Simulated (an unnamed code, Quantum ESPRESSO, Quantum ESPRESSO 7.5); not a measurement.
**Screening and band shifts of honeycomb SiC, 1 layer**

Aim: how honeycomb SiC, 1 layer screens a field along its normal, and what the field does to its bands.

Main program and level: Quantum ESPRESSO 7.5; plane-wave DFT, RPBE, GBRV ultrasoft pseudopotentials made under PBE (geometry and cross-check by the unnamed code with PAW datasets; geometry under PBE).

## (1) The structure

The cell holds 2 atoms: 1 C and 1 Si. Cell: a = 3.100 Å, b = 3.100 Å, c = 17.000 Å, α = 90.0°, β = 90.0°, γ = 120.0°. It derives from SiC. Vacuum lies along c.

This sheet is a model structure: its symmetry is held, and its stability is not tested here.

## (2) Geometry from the unnamed code

A relaxation in the unnamed code fixes the structure of this slab for the runs on it.

Input file input.yaml:

```yaml
crystal:
  lattice:
    - [3.1, 0.0, 0.0]
    - [-1.55, 2.6846787517, 0.0]
    - [0.0, 0.0, 17.0]
  atoms:
    - { symbol: C, position: [0.6666666667, 0.3333333333, 0.5] }
    - { symbol: Si, position: [0.3333333333, 0.6666666667, 0.5] }
kpoints:
  mp_grid: { grid: [12, 12, 1] }
hamiltonian:
  xc: pbe
scf:
  occupations: { method: fermi_dirac, width: 0.05 }
  convergence: { dr2_threshold: 1.0e-08 }
efield:
  axis: 3
  dipole_correction: true
  ramp_position: 0.97
  ramp_width: 0.04
relax:
  f_tol: 0.01
  cell: { fix: [c, alpha, beta] }
output:
  write_potential: true
  write_density: true
  volumetric_format: npy
```

Started as:

```sh
> dft run input.yaml --threads 2 --pin off --max-ram 4096MiB --backend cpu --events-out ev --progress --plain --runs-dir out
```

Numbers of over 12 decimals in the logs are rounded to 6 here.

The log of the run:

```text
Warning: relax.cell: scf.convergence.dr2_threshold = 1e-8 eV is looser than the 2e-10 eV advised for a relaxation that steers and ends on the stress (1e-10 eV for each atom of the cell: 2). What an SCF threshold leaves in a stress goes as its square root, and in the free energy as the threshold itself, and one threshold admits the most on a small cell: [figures from the program's tests cut] Set scf.convergence.dr2_threshold to 2e-10 eV or tighter. The threshold is an SCF's pass mark: one that does not reach it within its budget of iterations ends unconverged, or closes short of it on a stop that the run arms, and scf.convergence.dr2_threshold's page says what that costs each kind of run
Engine: dft, x86_64-unknown-linux-gnu
Pseudopotentials: kind: paw
Pseudopotential: C, paw, valence charge 4, recommended cutoff 420 eV (normal), C.paw
Pseudopotential: Si, paw, valence charge 4, recommended cutoff 420 eV (normal), Si.paw
Functional definition: PBE
  parameter kappa = 0.804
  parameter beta = 0.066725
  exchange = pbe_x(kappa = kappa, mu = beta*pi^2/3)
  correlation = pbe_c(beta = beta)
Crystal: 2 atoms, lattice volume = 141.483 Å³
Basis set: ecut = 420 eV, 2733 PW (Γ), exchange–correlation on 48×48×240 points (8 copies of the dense FFT grid, shifted against one another)
Bands: 8, of which v1, the nominal top of the filled ones, is band 4 counted from 1 (3 counted from 0)
Symmetry: 6 space group operations
k-points: 19 of 144 (time reversal used)
Non-local potential: C, projectors of the file, l = 0: 2, l = 1: 2, l = 2: 1
Non-local potential: Si, projectors of the file, l = 0: 2, l = 1: 2, l = 2: 2
PAW form: soft (Blöchl's): semilocal exchange-correlation on the pseudo side does not see the compensation charge
PAW one-centre angular grid: C, 110 points (default); XC on 64 Gauss nodes
PAW one-centre angular grid: Si, 110 points (default); XC on 64 Gauss nodes
Initial density: superposition of atomic densities (neutral atoms: chi_scale 0, normalization atom), corrected by the library's trained network
Initial wavefunctions: pseudopotential atomic-orbital guess
Functional: x = pbe(κ = 0.804, μ = 0.219515), c = pbe(β = 0.066725)
SCF iter   1: F=—  HF=-886.151663 eV  |F-HF|=—  |Δ(HF+E_count)|=         —  Δρ=1.28e-3  dr2=2.43e-3  ethr=1.77e-3  p=0.000 e·Å  D=1.71e-4 V/Å  ΔV_dip=-0.00 eV  dr2_dipole=3.07e-8  V_vac-E_F(+/−)=3.93/3.93 eV  ⟨swp⟩=7.4  Hψ=1525  notcnv=0
efield: sawtooth ramp at fractional position 0.9700 (set: `efield.ramp_position`, or a place that a band, a saddle search or an elastic batch's reference lends), width 0.0400; the density the first Hamiltonian is built on has a dipole p = 0.000 e·Å; the dipole correction subtracts the counter field D = 1.71e-4 V/Å, which shifts the + side's vacuum level by -0.00 eV against the − side's; the planar-averaged density in the ramp window peaks in size at 2.0e-5 e/Å³
preconditioner: auto → none  [insulator: Δε(μ)=2.532 eV  Ē_g=11.373 eV  σ=0.050 eV  W_gap=1.00  n_scr=8 (ndim 8)  ℏωp=8.8 eV  f_vac=0.719  D(μ)=0.00/eV (n_scr^D=0)  ε∞_Penn≈1.6]
SCF iter   2: F=—  HF=-886.152497 eV  |F-HF|=—  |Δ(HF+E_count)|=   8.35e-4  Δρ=5.87e-4  dr2=4.74e-4  ethr=3.03e-5  p=0.000 e·Å  D=3.06e-5 V/Å  ΔV_dip=-0.00 eV  dr2_dipole=1.77e-9  V_vac-E_F(+/−)=3.85/3.85 eV  ⟨swp⟩=2.8  Hψ=424  notcnv=0
SCF iter   3: F=—  HF=-886.153029 eV  |F-HF|=—  |Δ(HF+E_count)|=   5.32e-4  Δρ=3.93e-4  dr2=2.61e-4  ethr=5.92e-6  p=0.000 e·Å  D=1.08e-4 V/Å  ΔV_dip=-0.00 eV  dr2_dipole=5.73e-8  V_vac-E_F(+/−)=3.78/3.79 eV  ⟨swp⟩=2.1  Hψ=298  notcnv=0
SCF iter   4: F=—  HF=-886.152988 eV  |F-HF|=—  |Δ(HF+E_count)|=   4.05e-5  Δρ=8.63e-5  dr2=6.84e-6  ethr=3.27e-6  p=-0.000 e·Å  D=-1.95e-5 V/Å  ΔV_dip=0.00 eV  dr2_dipole=3.09e-9  V_vac-E_F(+/−)=3.79/3.79 eV  ⟨swp⟩=2.5  Hψ=227  notcnv=0
SCF iter   5: F=—  HF=-886.153036 eV  |F-HF|=—  |Δ(HF+E_count)|=   4.74e-5  Δρ=2.37e-5  dr2=1.18e-6  ethr=8.55e-8  p=0.000 e·Å  D=9.49e-5 V/Å  ΔV_dip=-0.00 eV  dr2_dipole=5.07e-8  V_vac-E_F(+/−)=3.79/3.79 eV  ⟨swp⟩=2.2  Hψ=270  notcnv=0
SCF iter   6: F=—  HF=-886.153036 eV  |F-HF|=—  |Δ(HF+E_count)|=   5.80e-7  Δρ=9.05e-6  dr2=6.13e-7  ethr=1.47e-8  p=-0.000 e·Å  D=-1.36e-4 V/Å  ΔV_dip=0.00 eV  dr2_dipole=1.08e-7  V_vac-E_F(+/−)=3.79/3.79 eV  ⟨swp⟩=2.6  Hψ=220  notcnv=0
SCF iter   7: F=—  HF=-886.153036 eV  |F-HF|=—  |Δ(HF+E_count)|=   1.79e-7  Δρ=2.77e-6  dr2=1.05e-8  ethr=7.67e-9  p=-0.000 e·Å  D=-1.50e-6 V/Å  ΔV_dip=0.00 eV  dr2_dipole=3.88e-11  V_vac-E_F(+/−)=3.79/3.79 eV  ⟨swp⟩=2.1  Hψ=187  notcnv=0
SCF iter   8: F=-886.153036 eV  HF=-886.153036 eV  |F-HF|=2.26e-10  |Δ(HF+E_count)|=   3.52e-8  Δρ=5.05e-7  dr2=5.47e-10  ethr=1.25e-10  p=0.000 e·Å  D=1.05e-6 V/Å  ΔV_dip=-0.00 eV  dr2_dipole=2.14e-11  V_vac-E_F(+/−)=3.79/3.79 eV  ⟨swp⟩=9.2  Hψ=820  notcnv=0
SCF 1 converged in 8 iterations: F = -886.153036 eV  dr2 = 5.47e-10
  greatest PAW one-centre occupation: 0.651 electrons in one spin orbital (limit 2), on the C atom at site 0 (counted from 0), in its partial waves of l = 0
relax step   1: F+E_penalty+E_count = -886.15303635 eV  Δ(F+E_penalty+E_count) = +0.000e0 eV  max|allowed force component| = 1.555e-5 eV/Å  Δτ_max = 0.0000 Å  P = -0.100 GPa  Ω = 141.483 Å³  fix = [c, alpha, beta]  reactions: c +0.000 GPa  (8 SCF iters, accepted)
Crystal: 2 atoms, lattice volume = 141.332 Å³
Initial density: handed on by an earlier stage of this run
Initial wavefunctions: those handed on with the density
iter 1 solved again at ethr=7.03e-7 eV; its pass at ethr=3.10e-3 eV (dr2=5.62e-5 eV) is discarded
SCF iter   1: F=—  HF=-886.153167 eV  |F-HF|=—  |Δ(HF+E_count)|=         —  Δρ=1.64e-4  dr2=5.70e-5  ethr=7.03e-7  p=0.000 e·Å  D=1.05e-6 V/Å  ΔV_dip=-0.00 eV  dr2_dipole=6.71e-11  V_vac-E_F(+/−)=3.80/3.80 eV  ⟨swp⟩=1.1  Hψ=1269  notcnv=0
efield: sawtooth ramp at fractional position 0.9700 (set: `efield.ramp_position`, or a place that a band, a saddle search or an elastic batch's reference lends), width 0.0400; the density the first Hamiltonian is built on has a dipole p = 0.000 e·Å; the dipole correction subtracts the counter field D = 1.05e-6 V/Å, which shifts the + side's vacuum level by -0.00 eV against the − side's; the planar-averaged density in the ramp window peaks in size at 4.5e-8 e/Å³
preconditioner: auto → none  [insulator: Δε(μ)=2.546 eV  Ē_g=11.367 eV  σ=0.050 eV  W_gap=1.00  n_scr=8 (ndim 8)  ℏωp=8.8 eV  f_vac=0.718  D(μ)=0.00/eV (n_scr^D=0)  ε∞_Penn≈1.6]
[...]
efield: sawtooth ramp at fractional position 0.9700 (set: `efield.ramp_position`, or a place that a band, a saddle search or an elastic batch's reference lends), width 0.0400; the density the first Hamiltonian is built on has a dipole p = -0.000 e·Å; the dipole correction subtracts the counter field D = -4.74e-6 V/Å, which shifts the + side's vacuum level by +0.00 eV against the − side's; the planar-averaged density in the ramp window peaks in size at 4.6e-8 e/Å³
preconditioner: auto → none  [insulator: Δε(μ)=2.549 eV  Ē_g=11.374 eV  σ=0.050 eV  W_gap=1.00  n_scr=8 (ndim 8)  ℏωp=8.8 eV  f_vac=0.718  D(μ)=0.00/eV (n_scr^D=0)  ε∞_Penn≈1.6]
SCF iter   2: F=—  HF=-886.153253 eV  |F-HF|=—  |Δ(HF+E_count)|=   7.45e-6  Δρ=7.61e-5  dr2=8.08e-6  ethr=7.66e-7  p=0.000 e·Å  D=2.02e-5 V/Å  ΔV_dip=-0.00 eV  dr2_dipole=9.14e-10  V_vac-E_F(+/−)=3.78/3.78 eV  ⟨swp⟩=2.0  Hψ=224  notcnv=0
SCF iter   3: F=—  HF=-886.153256 eV  |F-HF|=—  |Δ(HF+E_count)|=   2.67e-6  Δρ=1.78e-5  dr2=2.84e-7  ethr=1.01e-7  p=0.000 e·Å  D=3.08e-6 V/Å  ΔV_dip=-0.00 eV  dr2_dipole=9.86e-11  V_vac-E_F(+/−)=3.79/3.79 eV  ⟨swp⟩=2.2  Hψ=221  notcnv=0
SCF iter   4: F=-886.153256 eV  HF=-886.153256 eV  |F-HF|=3.73e-9  |Δ(HF+E_count)|=   1.04e-7  Δρ=2.97e-6  dr2=9.33e-9  ethr=1.25e-10  p=0.000 e·Å  D=1.97e-5 V/Å  ΔV_dip=-0.00 eV  dr2_dipole=8.75e-10  V_vac-E_F(+/−)=3.79/3.79 eV  ⟨swp⟩=8.0  Hψ=955  notcnv=0
SCF 3 converged in 4 iterations: F = -886.153256 eV  dr2 = 9.33e-9
  greatest PAW one-centre occupation: 0.652 electrons in one spin orbital (limit 2), on the C atom at site 0 (counted from 0), in its partial waves of l = 0
relax step   3: F+E_penalty+E_count = -886.15325551 eV  Δ(F+E_penalty+E_count) = -7.567e-5 eV  max|allowed force component| = 2.040e-4 eV/Å  Δτ_max = 0.0000 Å  P = +0.001 GPa  Ω = 141.175 Å³  energy of the carried Pulay correction = +7.544e-5 eV  fix = [c, alpha, beta]  reactions: c +0.001 GPa  (4 SCF iters, accepted)
Initial wavefunctions: pseudopotential atomic-orbital guess (no wavefunctions were taken with the density)
iter 1 solved again at ethr=2.30e-6 eV; its pass at ethr=3.10e-3 eV (dr2=1.84e-4 eV) is discarded
SCF iter   1: F=—  HF=-886.153150 eV  |F-HF|=—  |Δ(HF+E_count)|=         —  Δρ=5.19e-6  dr2=1.62e-8  ethr=2.30e-6  p=0.000 e·Å  D=1.97e-5 V/Å  ΔV_dip=-0.00 eV  dr2_dipole=8.45e-10  V_vac-E_F(+/−)=3.79/3.79 eV  ⟨swp⟩=3.2  Hψ=1938  notcnv=0
efield: sawtooth ramp at fractional position 0.9700 (set: `efield.ramp_position`, or a place that a band, a saddle search or an elastic batch's reference lends), width 0.0400; the density the first Hamiltonian is built on has a dipole p = 0.000 e·Å; the dipole correction subtracts the counter field D = 1.97e-5 V/Å, which shifts the + side's vacuum level by -0.00 eV against the − side's; the planar-averaged density in the ramp window peaks in size at 4.5e-8 e/Å³
eigensolver tolerance schedule: the retry pair's looser diagonalisation over-reported the residual by 11348.20 of it (diagonalisation noise at an unbounded share of the residual, at the tolerance the schedule requests for it); recorded, not acted on — ethr = c·dr2/N_el stays at c = 1.0e-1
preconditioner: auto → none  [insulator: Δε(μ)=2.544 eV  Ē_g=11.367 eV  σ=0.050 eV  W_gap=1.00  n_scr=8 (ndim 8)  ℏωp=8.8 eV  f_vac=0.718  D(μ)=0.00/eV (n_scr^D=0)  ε∞_Penn≈1.6]
SCF iter   2: F=—  HF=-886.153179 eV  |F-HF|=—  |Δ(HF+E_count)|=   2.92e-5  Δρ=2.91e-6  dr2=1.21e-8  ethr=2.03e-10  p=-0.000 e·Å  D=-3.60e-6 V/Å  ΔV_dip=0.00 eV  dr2_dipole=7.12e-10  V_vac-E_F(+/−)=3.79/3.79 eV  ⟨swp⟩=3.9  Hψ=322  notcnv=0
SCF iter   3: F=-886.153179 eV  HF=-886.153179 eV  |F-HF|=1.19e-9  |Δ(HF+E_count)|=   1.36e-9  Δρ=1.83e-6  dr2=1.70e-9  ethr=1.25e-10  p=0.000 e·Å  D=9.82e-6 V/Å  ΔV_dip=-0.00 eV  dr2_dipole=3.42e-11  V_vac-E_F(+/−)=3.79/3.79 eV  ⟨swp⟩=11.2  Hψ=1141  notcnv=0
SCF 4 converged in 3 iterations: F = -886.153179 eV  dr2 = 1.70e-9
relax step   4: F+E_penalty+E_count = -886.15317872 eV  Δ(F+E_penalty+E_count) = +7.679e-5 eV  max|allowed force component| = 1.484e-4 eV/Å  Δτ_max = 0.0000 Å  P = -0.000 GPa  Ω = 141.175 Å³  fix = [c, alpha, beta]  reactions: c +0.000 GPa  stress off target by 7.84e-4 GPa on what of the cell is left free  SCF on the basis re-selected at this cell (its energy is not comparable with the rows above)  (3 SCF iters)
basis re-selected at this cell: Δ(F+E_penalty+E_count) = +7.679e-5 eV, ΔP = -0.001 GPa vs the last step (what re-selecting the basis moved, of the pressure what is left beyond the Pulay correction that the steps carried, after the strain that the cell walked since its last selection, with what the two solves' SCF thresholds leave and, on support functions, any second-order correction that the steps lacked; it is no m [...]
WARN: The output density's exchange-correlation potential varies sharply where the density is thin. Do not read a vacuum level from v_tot or v_xc, or from such a field of the output density. On a cell that repeats whose density bears no net charge and no dipole along the vacuum's axis use v_es (v_loc + v_h of the components); under efield.dipole_correction with no amplitude use v_es + v_field, which holds any externa [...]
SCF converged after 3 iterations
Free energy (F): -886.153179 eV
Harris-Foulkes:  -886.153179 eV  (|F-HF|=1.19e-9)
Internal energy: -886.153179 eV  (E = F + TS)
E sigma→0 (E₀):  -886.153179 eV
Fermi energy:    -1.643468 eV
Dipole field:    D = 0.000000 V/Å  (p = 0.000000 e·Å, saw-weighted, corrected)
Work function:   Φ+ = 3.7855 eV   Φ− = 3.7855 eV
Levels:          The Fermi level and band energies are counted from a zero that moves with the ramp; work functions are not
--- Per-component energies (eV) ---
  E_band       = -67.965069
  E_kinetic    = 131.423972
  E_local      = -1692.238505  (includes V_loc(G=0)·N_el)
  E_nonlocal   = 52.682123
  E_hartree    = 777.841650
  E_xc         = -103.405758
  E_vxc        = -106.392953  (∫ρ·V_xc dr)
  E_paw        = -612.031904  (= ΣΔE_a)
  E_vpaw       = -9.123000  (= ΣTr[D̂ρ^β])
  E_aug_tail   = 0.000014  (compensation charges beyond the density's cutoff)
  E_efield     = 0.000000  (sawtooth field / dipole correction)
  E_vefield    = -0.000001  (∫n·V_field dr)
  E_ewald      = 559.575228
  E_smearing   = -0.000000  (= −TS)
  E_closure    = -0.000000  (closes the sum)
  Σ components = -886.153179   (vs F -886.153179, Δ=0.00e0)
--- Forces (eV/Å), atoms counted from 1 ---
  atom   1  C      0.00000000    -0.00000000     0.00015862
  atom   2  Si     0.00000000     0.00000000    -0.00013813
  max |Σ_I F_I| component: 2.05e-5 eV/Å
--- Stress (GPa, compression-positive) ---
       -0.000784       0.000000      -0.000000
       -0.000000      -0.000784      -0.000000
        0.000000      -0.000000       0.000438
  P = ⅓ Tr σ = -0.0004 GPa (-0.004 kbar)
--- Band table (eV; the first three rows and the last of 19) ---
  k-point 0: bands = ["-16.5737", "-6.6487", "-4.2217", "-4.2217", "0.1737", "1.8656", "2.2112", "3.2669"]
  k-point 1: bands = ["-16.4596", "-6.5291", "-4.7233", "-4.3574", "0.3638", "1.9941", "2.3667", "3.4320"]
  k-point 2: bands = ["-16.1210", "-6.1742", "-5.9255", "-4.6935", "0.8031", "2.3504", "2.7500", "3.3662"]
  k-point 18: bands = ["-13.0346", "-10.1559", "-8.5407", "-2.8883", "-0.3298", "4.0256", "4.3338", "5.9156"]
--- Relaxed structure (3 steps of the walk, 3 accepted, 1 SCFs on fresh bases) ---
  F+E_penalty+E_count = -886.15317872 eV   max|allowed force component| = 1.484e-4 eV/Å   (the final SCF, on the basis selected at the relaxed cell)
  cell:  # Å, volume = 141.1747 Å³
    - [3.096626, 0, 0]
    - [-1.548313, 2.681757, 0]
    - [0, 0, 17.0]
  atoms:
    - { symbol: C, position: [0.666667, 0.333333, 0.499999] }
    - { symbol: Si, position: [0.333333, 0.666667, 0.500001] }
```

It took 4 s on 2 threads of AMD EPYC 7R13 (Zen 3), shared host; peak memory 0.44 GiB; 7.5 s of CPU time.

Step by step:

| step | energy less that of the first step (eV) | largest force component (eV/Å) | pressure (GPa) | volume (Å³) |
| --- | --- | --- | --- | --- |
| 1 | 0.0000 | 0.0000 | -0.10 | 141.48 |
| 2 | -0.0001 | 0.0000 | -0.05 | 141.33 |
| 3 | -0.0002 | 0.0002 | 0.00 | 141.17 |
| 4* | -0.0001 | 0.0001 | 0.00 | 141.17 |

Relaxation steps marked * repeat the geometry before them on a plane-wave basis chosen anew for their cell, so energy and pressure can jump there.

Forces are held to the 6 operations that the run works with; a distortion that breaks them can't arise in this run.

| cell as run | before | after | change |
| --- | --- | --- | --- |
| a (Å) | 3.100 | 3.097 | -0.1 % |
| b (Å) | 3.100 | 3.097 | -0.1 % |

Final coordinates:

```cif
data_structure
_symmetry_space_group_name_H-M 'P 1'
_symmetry_Int_Tables_number 1
_cell_length_a 3.0966
_cell_length_b 3.0966
_cell_length_c 17.0000
_cell_angle_alpha 90.000
_cell_angle_beta 90.000
_cell_angle_gamma 120.000
_cell_volume 141.17
loop_
_atom_site_label
_atom_site_type_symbol
_atom_site_fract_x
_atom_site_fract_y
_atom_site_fract_z
_atom_site_occupancy
C1 C 0.66667 0.33333 0.50000 1
Si2 Si 0.33333 0.66667 0.50000 1
```

Read from the output:

- free energy: -886.1532 eV
- Fermi energy: -1.643 eV
- gap by band count: 2.544 eV
- symmetry operations: 6
- dipole along the normal: 3.57e-7 e·Å
- vacuum level at the upper face over a Fermi level inside the gap: 3.785 eV
- vacuum level at the lower face over a Fermi level inside the gap: 3.785 eV

(Continued in part 2 of 6.)

[Logs are printed without paths, hosts, clocks, repeated set-up lines and the standing remarks that a program may print on its own settings, such as how far it seeks lower states.]

[Hosts, paths, dates, database ids (printed as entryN), source tags and the programs' standing remarks are cut or masked in the printed files.]

[Maps of the electrostatic potential energy from the unnamed code leave out the sawtooth potential of an applied field or a dipole correction, so their vacuum need not be flat; planar profiles and work functions include it.]
